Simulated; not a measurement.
## Scatterers in a linear Cu chain

Wanted: T(E), conductance and thermopower of the chain with each of a few defects.

Main program and level: unnamed code; DFT PBEsol, plane waves, PAW; relaxation of a chain's period, in the first sound run; inputs show where later runs differ.

### 1. The starting structure

The cell holds 1 atom: 1 Cu. Cell: a = 7.500 Å, b = 7.500 Å, c = 2.455 Å, α = 90.0°, β = 90.0°, γ = 90.0°. Vacuum lies along a and b. The structure's axis is c.

### 2. The relaxed wire

Band widths follow the bond lengths, so the chain is relaxed first. The atoms and the third cell vector are free; the box across stays fixed as vacuum. Moments are seeded so that a magnetic state can form if it lies lower. A Fermi-Dirac smearing is set since the result may be a metal. The pressure printed is a third of the stress's trace over the whole box, vacuum included; only the stress along the axis is relaxed.

input.yaml

```yaml
crystal:
  lattice:
    - [7.5, 0.0, 0.0]
    - [0.0, 7.5, 0.0]
    - [0.0, 0.0, 2.4552]
  atoms:
    - { symbol: Cu, position: [0.5, 0.5, 0.0], spin: 0.5 }
magnetization:
  spin_polarized: true
kpoints:
  mp_grid: { grid: [1, 1, 33] }
scf:
  occupations: { method: fermi_dirac, width: 0.05 }
hamiltonian:
  xc: pbesol
relax:
  cell: { fix: [a, b, alpha, beta, gamma] }
  max_steps: 60
```

Command:

```
$ dft run input.yaml --threads 4 --pin off --max-ram 8192MiB --backend cpu --events-out ev --progress --plain --runs-dir out
```

Numbers of over 12 decimals in the logs are rounded to 6 here.

Output:

```text
Engine: dft, aarch64-unknown-linux-gnu
Pseudopotentials: kind: paw
Pseudopotential: Cu, paw, valence charge 19, recommended cutoff 420 eV (normal), Cu.paw
Functional definition: PBEsol
  exchange = pbesol_x
  correlation = pbesol_c
Crystal: 1 atoms, lattice volume = 138.105 Å³
Basis set: ecut = 420 eV, 2681 PW (Γ), exchange–correlation on 108×108×36 points (8 copies of the dense FFT grid, shifted against one another)
Bands: 14, of which v1, the nominal top of the filled ones, is band 10 counted from 1 (9 counted from 0)
Symmetry: 16 space group operations
Space group: P4/mmm (ITA 123), of the structure as read, at distance tolerance 5.2e-5 Å
Magnetic group: BNS 123.339 (UNI 999), of the structure as read, at distance tolerance 5.2e-5 Å
k-points: 17 of 33
Non-local potential: Cu, projectors of the file, l = 0: 3, l = 1: 2, l = 2: 3, l = 3: 1
PAW form: soft (Blöchl's): semilocal exchange-correlation on the pseudo side does not see the compensation charge
PAW frozen core: Cu, regenerated for the run's functional, and the local potential with it (the file was generated under x = pbe(κ = 0.804, μ = 0.219515), c = pbe(β = 0.066725))
PAW one-centre angular grid: Cu, 590 points (default); XC on 64 Gauss nodes
Initial density: superposition of atomic densities (neutral atoms: chi_scale 0, normalization atom)
Starting moments: Σ|m| = 0.5 μB on 1 of 1 site
Initial wavefunctions: pseudopotential atomic-orbital guess
Functional: x = pbesol(κ = 0.804, μ = 0.123457), c = pbesol(β = 0.046)
SCF iter   1: F=—  HF=-6586.498392 eV  |F-HF|=—  |Δ(HF+E_count)|=         —  Δρ=2.98e-2 (↑2.98e-2 ↓2.02e-2)  dr2=2.08e0  dr2_m=4.67e-2  M=0.338 μB ∫|m|=0.350 μB  β_m=0.30  ethr=3.10e-3  ⟨swp⟩=5.0  Hψ=2654  notcnv=0
preconditioner: auto → LDOS  [metal: Δε(μ)=0.028 eV  Ē_g=6.009 eV  σ=0.050 eV  W_gap=0.14  n_scr=20 (ndim 8)  ℏωp=10.5 eV  f_vac=0.741  D(μ)=2.71/eV (n_scr^D=20)]
spin=Collinear: LDOS preconditioning applied to the charge; magnetization (m = ρ↑ − ρ↓) channel mixes plain (no charge-response kernel on spin).
SCF iter   2: F=—  HF=-6586.267842 eV  |F-HF|=—  |Δ(HF+E_count)|=   2.31e-1  Δρ=1.74e-2 (↑1.74e-2 ↓5.14e-3)  dr2=2.28e-1  dr2_m=1.39e-1  M=0.175 μB ∫|m|=0.199 μB  β_m=0.30  ethr=3.10e-3  ⟨swp⟩=2.0  Hψ=1058  notcnv=0  defer=6
SCF iter   3: F=—  HF=-6586.260166 eV  |F-HF|=—  |Δ(HF+E_count)|=   7.68e-3  Δρ=1.28e-2 (↑1.28e-2 ↓4.91e-3)  dr2=1.01e-1  dr2_m=9.25e-2  M=0.151 μB ∫|m|=0.172 μB  β_m=0.30  ethr=1.20e-3  ⟨swp⟩=1.0  Hψ=470  notcnv=0  defer=6
SCF iter   4: F=—  HF=-6586.264265 eV  |F-HF|=—  |Δ(HF+E_count)|=   4.10e-3  Δρ=8.75e-3 (↑8.00e-3 ↓8.75e-3)  dr2=6.71e-3  dr2_m=8.73e-2  M=0.111 μB ∫|m|=0.119 μB  β_m=0.30  ethr=5.30e-4  ⟨swp⟩=2.0  Hψ=612  notcnv=0  defer=6
SCF iter   5: F=—  HF=-6586.286965 eV  |F-HF|=—  |Δ(HF+E_count)|=   2.27e-2  Δρ=7.89e-3 (↑6.14e-3 ↓7.89e-3)  dr2=2.96e-3  dr2_m=6.21e-2  M=0.084 μB ∫|m|=0.094 μB  β_m=0.30  ethr=3.53e-5  ⟨swp⟩=2.1  Hψ=816  notcnv=0  defer=6
SCF iter   6: F=—  HF=-6586.290730 eV  |F-HF|=—  |Δ(HF+E_count)|=   3.77e-3  Δρ=6.23e-3 (↑4.62e-3 ↓6.23e-3)  dr2=2.56e-3  dr2_m=3.71e-2  M=0.074 μB ∫|m|=0.083 μB  β_m=0.30  ethr=1.56e-5  ⟨swp⟩=1.8  Hψ=547  notcnv=0  defer=6
SCF iter   7: F=—  HF=-6586.292960 eV  |F-HF|=—  |Δ(HF+E_count)|=   2.23e-3  Δρ=4.27e-3 (↑4.27e-3 ↓2.59e-3)  dr2=2.73e-3  dr2_m=1.49e-2  M=0.085 μB ∫|m|=0.091 μB  β_m=0.30  ethr=1.35e-5  ⟨swp⟩=2.0  Hψ=791  notcnv=0  defer=6
SCF iter   8: F=—  HF=-6586.293644 eV  |F-HF|=—  |Δ(HF+E_count)|=   6.84e-4  Δρ=3.59e-3 (↑2.94e-3 ↓3.59e-3)  dr2=3.96e-4  dr2_m=1.35e-2  M=0.065 μB ∫|m|=0.072 μB  β_m=0.30  ethr=1.35e-5  ⟨swp⟩=2.0  Hψ=669  notcnv=0  defer=6
SCF iter   9: F=—  HF=-6586.294346 eV  |F-HF|=—  |Δ(HF+E_count)|=   7.02e-4  Δρ=2.77e-3 (↑2.34e-3 ↓2.77e-3)  dr2=1.84e-4  dr2_m=8.26e-3  M=0.060 μB ∫|m|=0.066 μB  β_m=0.30  ethr=2.08e-6  ⟨swp⟩=1.9  Hψ=663  notcnv=0  defer=7
Mixer restart at iter 9: flushing history
spin-set hold released at iteration 9 (site moments contracting): the magnetisation degrees of freedom join the quasi-Newton model from the next iteration; the mixer history was flushed
SCF iter  10: F=—  HF=-6586.294794 eV  |F-HF|=—  |Δ(HF+E_count)|=   4.48e-4  Δρ=2.23e-3 (↑1.88e-3 ↓2.23e-3)  dr2=1.35e-4  dr2_m=5.34e-3  M=0.055 μB ∫|m|=0.061 μB  β_m=0.52  ethr=9.66e-7  ⟨swp⟩=1.9  Hψ=647  notcnv=0  defer=7
SCF iter  11: F=—  HF=-6586.295678 eV  |F-HF|=—  |Δ(HF+E_count)|=   8.85e-4  Δρ=9.13e-4 (↑5.33e-4 ↓9.13e-4)  dr2=1.52e-4  dr2_m=6.60e-4  M=0.031 μB ∫|m|=0.035 μB  β_m=0.64  ethr=7.09e-7  ⟨swp⟩=2.2  Hψ=880  notcnv=0  defer=7
SCF iter  12: F=—  HF=-6586.295815 eV  |F-HF|=—  |Δ(HF+E_count)|=   1.36e-4  Δρ=4.28e-4 (↑4.28e-4 ↓9.78e-5)  dr2=9.40e-5  dr2_m=7.95e-5  M=0.018 μB ∫|m|=0.020 μB  β_m=0.59  ethr=7.09e-7  ⟨swp⟩=2.0  Hψ=689  notcnv=0  defer=7
SCF iter  13: F=—  HF=-6586.295859 eV  |F-HF|=—  |Δ(HF+E_count)|=   4.40e-5  Δρ=2.06e-4 (↑2.06e-4 ↓1.38e-4)  dr2=3.79e-6  dr2_m=3.71e-5  M=0.013 μB ∫|m|=0.014 μB  β_m=0.80  ethr=4.95e-7  ⟨swp⟩=1.9  Hψ=652  notcnv=0  defer=7
SCF iter  14: F=—  HF=-6586.295901 eV  |F-HF|=—  |Δ(HF+E_count)|=   4.27e-5  Δρ=1.55e-4 (↑1.41e-4 ↓1.55e-4)  dr2=7.79e-5  dr2_m=1.35e-7  M=0.000 μB ∫|m|=0.000 μB  β_m=0.80  ethr=1.99e-8  ⟨swp⟩=2.2  Hψ=939  notcnv=0  defer=7
SCF iter  15: F=—  HF=-6586.295892 eV  |F-HF|=—  |Δ(HF+E_count)|=   9.34e-6  Δρ=2.01e-5 (↑2.01e-5 ↓4.66e-6)  dr2=6.51e-7  dr2_m=9.60e-8  M=0.001 μB ∫|m|=0.001 μB  β_m=0.87  ethr=1.99e-8  ⟨swp⟩=2.0  Hψ=782  notcnv=0  defer=7
SCF iter  16: F=—  HF=-6586.295893 eV  |F-HF|=—  |Δ(HF+E_count)|=   4.64e-7  Δρ=1.01e-5 (↑4.82e-6 ↓1.01e-5)  dr2=2.38e-8  dr2_m=6.91e-8  M=0.000 μB ∫|m|=0.001 μB  β_m=0.93  ethr=5.26e-10  ⟨swp⟩=2.1  Hψ=1615  notcnv=0
SCF iter  17: F=—  HF=-6586.295893 eV  |F-HF|=—  |Δ(HF+E_count)|=   4.41e-8  Δρ=2.36e-6 (↑2.36e-6 ↓1.29e-6)  dr2=1.14e-9  dr2_m=4.19e-9  M=0.000 μB ∫|m|=0.000 μB  β_m=0.97  ethr=1.25e-10  ⟨swp⟩=3.4  Hψ=1285  notcnv=0
SCF iter  18: F=—  HF=-6586.295893 eV  |F-HF|=—  |Δ(HF+E_count)|=   2.08e-9  Δρ=9.55e-7 (↑9.55e-7 ↓2.21e-7)  dr2=5.09e-10  dr2_m=4.28e-10  M=0.000 μB ∫|m|=0.000 μB  β_m=0.98  ethr=6.00e-12  ⟨swp⟩=2.9  Hψ=1040  notcnv=0
SCF iter  19: F=-6586.295893 eV  HF=-6586.295893 eV  |F-HF|=5.46e-12  |Δ(HF+E_count)|=  1.66e-10  Δρ=1.31e-7 (↑1.31e-7 ↓2.52e-8)  dr2=2.01e-11  dr2_m=4.03e-12  M=0.000 μB ∫|m|=0.000 μB  ethr=2.68e-12  ⟨swp⟩=2.1  Hψ=939  notcnv=0
[...]
iter 12 did not close the SCF: its close was put off for a magnetic moment that had not settled (scf_convergence_deferred on its scf_iter line)
SCF iter  12: F=-6586.390887 eV  HF=-6586.390887 eV  |F-HF|=4.55e-12  |Δ(HF+E_count)|=   6.90e-9  Δρ=4.96e-7 (↑2.81e-7 ↓4.96e-7)  dr2=6.50e-11  dr2_m=1.62e-10  M=0.000 μB ∫|m|=0.000 μB  β_m=0.95  ethr=4.79e-12  ⟨swp⟩=1.8  Hψ=1685  notcnv=0
SCF iter  13: F=-6586.390887 eV  HF=-6586.390887 eV  |F-HF|=9.09e-13  |Δ(HF+E_count)|=  2.72e-10  Δρ=5.41e-8 (↑5.41e-8 ↓2.46e-8)  dr2=1.35e-12  dr2_m=1.64e-12  M=0.000 μB ∫|m|=0.000 μB  ethr=1.00e-12  ⟨swp⟩=1.5  Hψ=1460  notcnv=0
the starting moments were not kept: the SCF closed with an absolute magnetisation of 9.0e-6 μB, where they sum to 0.5 μB in size (1 site). That is at most 0.1 of that sum. Measured as dr2_m measures the in/out step, that magnetisation stands 2.1e-10 eV from none, at or under the dr2_threshold of 1.0e-7 eV: it is no larger than a step whose dr2_m would equal this threshold.
SCF 3 converged in 13 iterations: F = -6586.390887 eV  dr2 = 1.35e-12
relax step   3: F+E_penalty+E_count = -6586.39088676 eV  Δ(F+E_penalty+E_count) = -4.379e-2 eV  max|allowed force component| = 0.000e0 eV/Å  Δτ_max = 0.0000 Å  P = -0.102 GPa  Ω = 127.337 Å³  energy of the carried Pulay correction = +8.882e-4 eV  fix = [a, b, alpha, beta, gamma]  reactions: a -0.096, b -0.096 GPa  (13 SCF iters, dr2 threshold 1.00e-7 eV, accepted)
[...]
relax step   4: F+E_penalty+E_count = -6586.39103992 eV  Δ(F+E_penalty+E_count) = -1.532e-4 eV  max|allowed force component| = 0.000e0 eV/Å  Δτ_max = 0.0000 Å  P = -0.050 GPa  Ω = 126.860 Å³  energy of the carried Pulay correction = +9.285e-4 eV  fix = [a, b, alpha, beta, gamma]  reactions: a -0.096, b -0.096 GPa  (10 SCF iters, dr2 threshold 3.30e-8 eV, accepted)
Basis set: ecut = 420 eV, 2479 PW (Γ), exchange–correlation on 108×108×32 points (8 copies of the dense FFT grid, shifted against one another)
Initial wavefunctions: pseudopotential atomic-orbital guess (no wavefunctions were taken with the density)
iter 1 solved again at ethr=2.23e-7 eV; its pass at ethr=3.10e-3 eV (dr2=4.24e-5 eV) is discarded
SCF iter   1: F=—  HF=-6586.390097 eV  |F-HF|=—  |Δ(HF+E_count)|=         —  Δρ=5.09e-5 (↑5.09e-5 ↓5.09e-5)  dr2=1.97e-6  dr2_m=9.17e-12  M=-0.000 μB ∫|m|=0.000 μB  β_m=0.30  ethr=2.23e-7  ⟨swp⟩=3.3  Hψ=3989  notcnv=0
preconditioner: auto → LDOS  [metal: Δε(μ)=0.108 eV  Ē_g=7.234 eV  σ=0.050 eV  W_gap=0.48  n_scr=20 (ndim 8)  ℏωp=10.9 eV  f_vac=0.756  D(μ)=1.80/eV (n_scr^D=8)]
spin=Collinear: LDOS preconditioning applied to the charge; magnetization (m = ρ↑ − ρ↓) channel mixes plain (no charge-response kernel on spin).
SCF iter   2: F=—  HF=-6586.390098 eV  |F-HF|=—  |Δ(HF+E_count)|=   1.37e-6  Δρ=7.52e-5 (↑7.52e-5 ↓7.51e-5)  dr2=1.61e-5  dr2_m=6.00e-12  M=-0.000 μB ∫|m|=0.000 μB  β_m=0.30  ethr=1.04e-8  ⟨swp⟩=2.0  Hψ=762  notcnv=0
SCF iter   3: F=—  HF=-6586.390099 eV  |F-HF|=—  |Δ(HF+E_count)|=   1.83e-7  Δρ=5.36e-5 (↑5.36e-5 ↓5.36e-5)  dr2=8.79e-6  dr2_m=3.91e-12  M=-0.000 μB ∫|m|=0.000 μB  β_m=0.65  ethr=1.04e-8  ⟨swp⟩=1.6  Hψ=600  notcnv=0
SCF iter   4: F=—  HF=-6586.390099 eV  |F-HF|=—  |Δ(HF+E_count)|=   1.09e-8  Δρ=1.84e-5 (↑1.84e-5 ↓1.84e-5)  dr2=1.46e-6  dr2_m=2.10e-13  M=-0.000 μB ∫|m|=0.000 μB  β_m=0.62  ethr=1.04e-8  ⟨swp⟩=1.6  Hψ=550  notcnv=0
SCF iter   5: F=—  HF=-6586.390099 eV  |F-HF|=—  |Δ(HF+E_count)|=   3.20e-7  Δρ=1.13e-6 (↑1.13e-6 ↓1.13e-6)  dr2=3.50e-9  dr2_m=2.95e-14  M=-0.000 μB ∫|m|=0.000 μB  β_m=0.77  ethr=7.67e-9  ⟨swp⟩=2.5  Hψ=704  notcnv=0
SCF iter   6: F=—  HF=-6586.390099 eV  |F-HF|=—  |Δ(HF+E_count)|=   1.06e-8  Δρ=4.52e-7 (↑4.52e-7 ↓4.52e-7)  dr2=4.58e-10  dr2_m=6.41e-15  M=-0.000 μB ∫|m|=0.000 μB  β_m=0.88  ethr=1.84e-11  ⟨swp⟩=2.0  Hψ=649  notcnv=0
SCF iter   7: F=—  HF=-6586.390099 eV  |F-HF|=—  |Δ(HF+E_count)|=   2.71e-8  Δρ=8.17e-8 (↑8.17e-8 ↓8.03e-8)  dr2=1.64e-11  dr2_m=2.38e-15  M=-0.000 μB ∫|m|=0.000 μB  β_m=0.92  ethr=2.41e-12  ⟨swp⟩=2.1  Hψ=622  notcnv=0
SCF iter   8: F=-6586.390099 eV  HF=-6586.390099 eV  |F-HF|=1.09e-11  |Δ(HF+E_count)|=  5.46e-12  Δρ=7.14e-9 (↑5.60e-9 ↓7.14e-9)  dr2=1.15e-13  dr2_m=1.73e-15  M=-0.000 μB ∫|m|=0.000 μB  ethr=1.00e-12  ⟨swp⟩=4.9  Hψ=1645  notcnv=0
the starting moments were not kept: the SCF closed with an absolute magnetisation of 3.5e-7 μB, where they sum to 0.5 μB in size (1 site). That is at most 0.1 of that sum. Measured as dr2_m measures the in/out step, that magnetisation stands 3.2e-13 eV from none, at or under the dr2_threshold of 1.0e-11 eV: it is no larger than a step whose dr2_m would equal this threshold.
SCF 5 converged in 8 iterations: F = -6586.390099 eV  dr2 = 1.15e-13
relax step   5: F+E_penalty+E_count = -6586.39009895 eV  Δ(F+E_penalty+E_count) = +9.410e-4 eV  max|allowed force component| = 0.000e0 eV/Å  Δτ_max = 0.0000 Å  P = -0.051 GPa  Ω = 126.860 Å³  fix = [a, b, alpha, beta, gamma]  reactions: a -0.094, b -0.094 GPa  stress off target by 3.57e-2 GPa on what of the cell is left free  SCF on the basis re-selected at this cell (its energy is not comparable with the rows above)  (8 SCF iters)
basis re-selected at this cell: Δ(F+E_penalty+E_count) = +9.410e-4 eV, ΔP = -0.000 GPa vs the last step (what re-selecting the basis moved, of the pressure what is left beyond the Pulay correction that the steps carried, after the strain that the cell walked since its last selection, with what the two solves' SCF thresholds leave and, on support functions, any second-order correction that the steps lacked; it is no measure of the basis error at this ecutwfc). The dense FFT grid was sized anew with the basis: this SCF ran on 54×54×16 points, the steps before it on 54×54×18, so part of this shift can come from that change (see relax.cell in the input reference). [rest of the remark cut]
SCF converged after 8 iterations
Magnetization: -0.0000 μB (9.5000 up, 9.5000 down)
Absolute magnetization: 0.0000 μB (∫|ρ↑−ρ↓|, with the PAW one-centre terms)
Spin contamination: 0.0000 ħ² per cell (⟨S²⟩ above its minimum at these occupations)
Per-site moments (μB) at R_I (Å): [(-3.3873827340104666e-7, 0.930308)]
Free energy (F): -6586.390099 eV
Harris-Foulkes:  -6586.390099 eV  (|F-HF|=1.09e-11)
Internal energy: -6586.374396 eV  (E = F + TS)
E sigma→0 (E₀):  -6586.382248 eV
Entropy (-TS):   -0.015703 eV (-15.703 meV/atom)
Fermi energy:    -3.296299 eV
--- Per-component energies (eV) ---
  E_band       = -702.309087
  E_kinetic    = 300.417060
  E_local      = -9272.959413  (includes V_loc(G=0)·N_el)
  E_nonlocal   = 403.066896
  E_hartree    = 4222.977951
  E_xc         = -85.077187
  E_vxc        = -110.051244  (∫ρ·V_xc dr)
  E_paw        = -1636.765316  (= ΣΔE_a)
  E_vpaw       = -468.738582  (= ΣTr[D̂ρ^β])
  E_aug_tail   = 0.000258  (compensation charges beyond the density's cutoff)
  E_ewald      = -518.240848
  E_core_change = 0.206202  (= ΣΔE_core)
  E_smearing   = -0.015703  (= −TS)
  E_closure    = -0.000000  (closes the sum)
  Σ components = -6586.390099   (vs F -6586.390099, Δ=0.00e0)
--- Forces (eV/Å), atoms counted from 1 ---
  atom   1  Cu     0.00000000     0.00000000     0.00000000
  max |Σ_I F_I| component: 4.29e-28 eV/Å
--- Stress (GPa, compression-positive) ---
       -0.094046       0.000000       0.000000
        0.000000      -0.094046       0.000000
        0.000000       0.000000       0.035717
  P = ⅓ Tr σ = -0.0508 GPa (-0.508 kbar)
--- Relaxed structure (4 steps of the walk, 4 accepted, 1 SCFs on fresh bases) ---
  F+E_penalty+E_count = -6586.39009895 eV   max|allowed force component| = 0.000e0 eV/Å   (the final SCF, on the basis selected at the relaxed cell)
  cell:  # Å, volume = 126.8602 Å³
    - [7.5, 0.0, 0.0]
    - [0.0, 7.5, 0.0]
    - [0.0, 0.0, 2.255292]
  atoms:
    - { symbol: Cu, position: [0.5, 0.5, 0.0] }
```

Elapsed: 8.8 s, on 4 threads of Arm Neoverse V1, shared host; peak memory 0.4 GiB; 32 s of CPU time.

Step by step:

| step | energy less that of the first step (eV) | largest force component (eV/Å) | pressure (GPa) | volume (Å³) |
| --- | --- | --- | --- | --- |
| 1 | 0.0000 | 0.0000 | -0.84 | 138.10 |
| 2 | -0.0512 | 0.0000 | -0.65 | 134.15 |
| 3 | -0.0950 | 0.0000 | -0.10 | 127.34 |
| 4 | -0.0951 | 0.0000 | -0.05 | 126.86 |
| 5* | -0.0942 | 0.0000 | -0.05 | 126.86 |

Relaxation steps marked * repeat the geometry before them on a plane-wave basis chosen anew for their cell, so energy and pressure can jump there.

| cell as run | before | after | change |
| --- | --- | --- | --- |
| c (Å) | 2.455 | 2.255 | -8.1 % |

The relaxed structure:

```cif
data_structure
_symmetry_space_group_name_H-M 'P 1'
_symmetry_Int_Tables_number 1
_cell_length_a 7.5000
_cell_length_b 7.5000
_cell_length_c 2.2553
_cell_angle_alpha 90.000
_cell_angle_beta 90.000
_cell_angle_gamma 90.000
_cell_volume 126.86
loop_
_atom_site_label
_atom_site_type_symbol
_atom_site_fract_x
_atom_site_fract_y
_atom_site_fract_z
_atom_site_occupancy
Cu1 Cu 0.50000 0.50000 0.00000 1
```

Numbers from this step:

```
energy at zero smearing    : -6586.3822 eV
cell length along the wire : 2.255 Å
```

The cell's length comes to 2.255 Å with no moment.

[end of part 1 of 5]

[Logs are printed without paths, hosts, clocks, repeated set-up lines and the standing remarks that a program may print on its own settings, such as how far it seeks lower states.]

[Hosts, paths, dates, database ids (printed as entryN), source tags and the programs' standing remarks are cut or masked in the printed files.]
